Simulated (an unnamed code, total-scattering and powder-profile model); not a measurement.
# Cell from a noisy scan: Ni3SnAs

Simulated profile: kinematic lines, pseudo-Voigt shape with a Gaussian part from the instrument and a Lorentzian part 0.9λ/(D cos θ) + 4ε tan θ from the sample; no absorption or asymmetry.

Set-up: Cu Kα1+Kα2 X-rays, λ = 1.5406 Å (Kα1); 5° to 90° in steps of 0.01°; instrument width H² = U tan²θ + V tan θ + W with U = 0.0115, V = -0.00189, W = 0.00502 deg²; strongest peak 100000 counts, Poisson noise, background 2 % of it at low angle. The phase is pure Ni3SnAs. A made-up structure: cell and coordinates come from a PBEsol relaxation of a made-up starting structure. Peaks picked from the smoothed scan:

| 2θ (°) | height | FWHM (°) |
| --- | --- | --- |
| 20.479 | 4.0 | 0.178 |
| 29.116 | 76.0 | 0.208 |
| 35.853 | 84.0 | 0.236 |
| 41.637 | 100.0 | 0.262 |
| 46.844 | 0.9 | 0.302 |
| 51.601 | 20.2 | 0.311 |
| 60.338 | 45.2 | 0.358 |
| 68.363 | 6.5 | 0.400 |
| 72.209 | 14.6 | 0.434 |
| 75.974 | 11.3 | 0.453 |
| 83.330 | 5.9 | 0.506 |

Picked widths are read at half the prominence, so those of peaks with close neighbours or at the end of the range are artefacts. Each line has a Kα2 partner, which isn't picked apart here.

**Task.** Index the well-separated peaks and refine the cell.

On cubic axes (1/d² = (h² + k² + l²)/a²) the peaks free of neighbours at other d are 20.479° = 100, 29.116° = 110, 35.853° = 111, 41.637° = 200, 51.601° = 211, 60.338° = 220, 68.363° = 310, 72.209° = 311, 75.974° = 222, 83.330° = 321. Least squares on the picked positions gives a = 4.3354 Å, r.m.s. 0.0064° in 2θ. The other picked peaks are weak, overlap or lie at the end of the range, and are left out of the fit. Where Kα1 and Kα2 aren't resolved the maximum lies above the Kα1 position, which biases the cell low.

The simulation used a = 4.3364 Å in Pm-3m, with crystallites of 100 nm and microstrain 0.001; 12 lines above 0.2 % of the strongest lie in the range and 11 maxima were picked. The fitted edges miss the true ones by up to 0.0010 Å.

In the true structure no condition holds for general hkl: the lattice is primitive. The space group sets no further condition on zones or rows. Absences alone leave P23, Pm-3, P432, P-43m and Pm-3m; intensities must choose among them.

Run time: 14 s on 4 threads of Arm Neoverse V2, shared host (unnamed code, cell relaxation, PBEsol, spin-polarised, Ni3SnAs, 5 atoms, k-mesh 6×6×6, cutoff 420 eV).

[A formula made up here can match a known compound.]
